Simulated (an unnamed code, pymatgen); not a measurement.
## Powder patterns of BeCo3B with pymatgen

Wanted: positions, intensities and indices of the lines of BeCo3B. A made-up structure: cell and coordinates come from a PBE relaxation of a made-up starting structure.

Library: pymatgen 2026.9.24; kinematic powder X-ray diffraction, neutral independent atoms without anomalous dispersion, Lorentz-polarisation factor of an unpolarised beam without monochromator. For the neutron runs: kinematic powder neutron diffraction, constant wavelength, bound coherent scattering lengths of natural elements, Lorentz factor 1/(sin² θ cos θ), nuclear scattering alone.

## Run 1: Cu Kα1 X-rays, λ = 1.54056 Å

Contents of run.py:

```python
from pymatgen.analysis.diffraction.xrd import XRDCalculator
from pymatgen.core import Lattice, Structure

s = Structure.from_spacegroup(
    "Pm-3m", Lattice.cubic(3.7123),
    ["Co", "B", "Be"],
    [[0.5, 0.5, 0],
     [0.5, 0.5, 0.5],
     [0, 0, 0]], tol=1e-3)
print(s.composition.formula, "|", len(s), "sites | density %.3f g/cm^3" % s.density)
calc = XRDCalculator(wavelength="CuKa1", debye_waller_factors={"Co": 0.72, "B": 1.41, "Be": 1.19})
pat = calc.get_pattern(s, two_theta_range=(0, 90))
print("2theta      d       I   hkl x multiplicity")
for tt, d, i, hkls in zip(pat.x, pat.d_hkls, pat.y, pat.hkls):
    if i >= 1:
        print("%7.3f %7.4f %7.2f  " % (tt, d, i) + " ".join("(" + " ".join(map(str, h["hkl"])) + ")x%d" % h["multiplicity"] for h in hkls))
```

```console
$ python run.py
```

```text
Be1 Co3 B1 | 5 sites | density 6.382 g/cm^3
2theta      d       I   hkl x multiplicity
 23.951  3.7123   45.12  (1 0 0)x6
 34.128  2.6250   19.24  (1 1 0)x12
 42.125  2.1433  100.00  (1 1 1)x8
 49.037  1.8561   52.62  (2 0 0)x6
 55.287  1.6602   13.94  (2 1 0)x24
 61.095  1.5155    6.16  (2 1 1)x24
 71.872  1.3125   27.22  (2 2 0)x12
 76.995  1.2374    5.31  (2 2 1)x24 (3 0 0)x6
 82.014  1.1739    2.19  (3 1 0)x24
 86.972  1.1193   25.82  (3 1 1)x24
```

Time and hardware: 1.1 s on 4 threads of Arm Neoverse V2 (shared host), peak memory 0.17 GiB.

10 lines are printed; the strongest is 111 at 42.12° (d = 2.143 Å).

## Run 2: neutrons of λ = 2.41 Å (absorption by B left out)

Contents of run.py:

```python
from pymatgen.analysis.diffraction.neutron import NDCalculator
from pymatgen.core import Lattice, Structure

s = Structure.from_spacegroup(
    "Pm-3m", Lattice.cubic(3.7123),
    ["Co", "B", "Be"],
    [[0.5, 0.5, 0],
     [0.5, 0.5, 0.5],
     [0, 0, 0]], tol=1e-3)
print(s.composition.formula, "|", len(s), "sites | density %.3f g/cm^3" % s.density)
calc = NDCalculator(wavelength=2.41)
pat = calc.get_pattern(s, two_theta_range=(0, 150))
from math import pi
print("  2theta        Q        d        I  hkl")
for tt, d, i, hkls in zip(pat.x, pat.d_hkls, pat.y, pat.hkls):
    if i >= 0.5:
        print(f"{tt:8.3f} {2 * pi / d:8.4f} {d:8.4f} {i:8.2f}  " + " ".join("(" + " ".join(map(str, h["hkl"])) + ")x%d" % h["multiplicity"] for h in hkls))
```

```console
$ python run.py
```

```text
Be1 Co3 B1 | 5 sites | density 6.382 g/cm^3
  2theta        Q        d        I  hkl
  54.652   2.3936   2.6250    47.43  (1 1 0)x12
  68.419   2.9316   2.1433    20.00  (1 1 1)x8
  80.962   3.3851   1.8561    52.11  (2 0 0)x6
 105.329   4.1458   1.5155    46.32  (2 1 1)x24
 133.299   4.7872   1.3125   100.00  (2 2 0)x12
```

It took 1 s on 4 threads of Arm Neoverse V2, with other jobs on the host, peak memory 0.17 GiB.

5 lines are printed; the strongest is 220 at 133.30° (d = 1.312 Å).

**Reading.** The cell of run 1 is cubic, Pm-3m. In the true structure no condition holds for general hkl: the lattice is primitive. The space group sets no further condition on zones or rows. Absences alone leave P23, Pm-3, P432, P-43m and Pm-3m; intensities must choose among them.

[Logs are printed without paths, hosts, clocks, repeated set-up lines and the standing remarks that a program may print on its own settings, such as how far it seeks lower states.]

[A formula made up here can match a known compound.]
